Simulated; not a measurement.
## Ag3As (model cell, started as anti-ReO3 type), mode at q = (0, 0, -0.5) of 56.0i cm⁻¹, pattern of space group no. 51: energy from the parent against largest atomic shift, fitted and tested on a withheld row

System: Ag3As (model cell, started as anti-ReO3 type), mode at q = (0, 0, -0.5) of 56.0i cm⁻¹, pattern of space group no. 51, 2 As and 6 Ag in the cell. Cell as run: a = 5.003, b = 5.003, c = 10.006 Å, angles 90.0, 90.0, 90.0°, 8 atoms. From the study “What Ag3As (model cell, started as anti-ReO3 type) distorts into”.

Method: DFT PBE, scalar-relativistic, plane waves, PAW. Settings shared by all rows: cutoff 420 eV. Each path keeps the symmetry of its pattern, so a lower phase may lie along a pattern not tried. The starting cell was built on a prototype and not taken from a measurement, so the phase need not exist.

The table, with one value held back:

```csv
largest atomic shift (Å),energy from the parent (meV/atom)
0,0.00
0.04,-0.61
0.08,-2.37
0.14,?
0.22,-13.35
0.32,-18.52
0.45,-10.96
0.6,21.60
```

What energy from the parent should the row at largest atomic shift = 0.14 Å hold? Fit a suitable law to the other rows.

**Law.** Measured from the parent, where it is zero, the energy is expanded in even powers of the amplitude, as for a mode whose two signs are alike. In symbols, E = c2 u² + c4 u⁴ + c6 u⁶, with energy from the parent in meV/atom.

**Fit.** Least squares on 6 rows gives c2 = -361.074, c4 = 1964.71 and c6 = -2208.67.

```csv
largest atomic shift (Å),computed,fit,computed − fit
0.04,-0.61,-0.573,-0.037
0.08,-2.37,-2.231,-0.139
0.22,-13.35,-13.124,-0.226
0.32,-18.52,-18.744,0.224
0.45,-10.96,-10.892,-0.068
0.6,21.60,21.592,0.008
```

The quadratic term is negative, so the parent is unstable along this mode; the fit's minimum lies at u = 0.337 Å, 18.9 meV/atom down.

**Prediction.** At largest atomic shift = 0.14 Å the law predicts -6.339 meV/atom. The computed value is -6.62 meV/atom, 0.281 below the prediction (4.4 % of it). The row lies between fitted rows, so this is an interpolation. The miss is 1.9 times the rms residual of the fit, 0.145.

Measured cost of this study's runs, whether or not they are used above (Ag3As, cutoff 420 eV), all on 4 threads of Arm Neoverse V1, shared host:

| run | level | atoms | k-mesh | q-mesh | runs | wall time |
| --- | --- | --- | --- | --- | --- | --- |
| SCF | PBE | 4 | 4×4×4 | – | 1 | 1.2 s |
| cell relaxation | PBE | 4 | 6×6×6 | – | 7 | 3.7 s to 2.8 min each |
| SCF | PBE | 4 | 6×6×6 | – | 27 | 1.5 to 6.9 s each |
| DFPT phonons and Raman tensors | PBE | 4 | 6×6×6 | – | 1 | 6.2 min |
| DFPT phonons | PBE | 4 | 6×6×6 | 2×2×2 | 1 | 2.7 min |
| SCF | PBE, spin-orbit | 4 | 6×6×6 | – | 1 | 15 s |
| DFPT phonons | PBE | 4 | 6×6×6 | – | 1 | 3.8 min |
| cell relaxation | PBE | 4 | 12×12×12 | – | 1 | 2 min |
| DFPT phonons | PBE | 4 | 12×12×12 | – | 1 | 14 min |
| cell relaxation | PBE | 4 | 10×10×10 | – | 1 | 1.8 min |
| DFPT phonons | PBE | 4 | 10×10×10 | – | 1 | 5.7 min |
| SCF | PBE | 8 | 6×6×4 | – | 17 | 6.5 to 14 s each |

[Logs are printed without paths, hosts, clocks, repeated set-up lines and the standing remarks that a program may print on its own settings, such as how far it seeks lower states.]

[Hosts, paths, dates, database ids (printed as entryN), source tags and the programs' standing remarks are cut or masked in the printed files.]
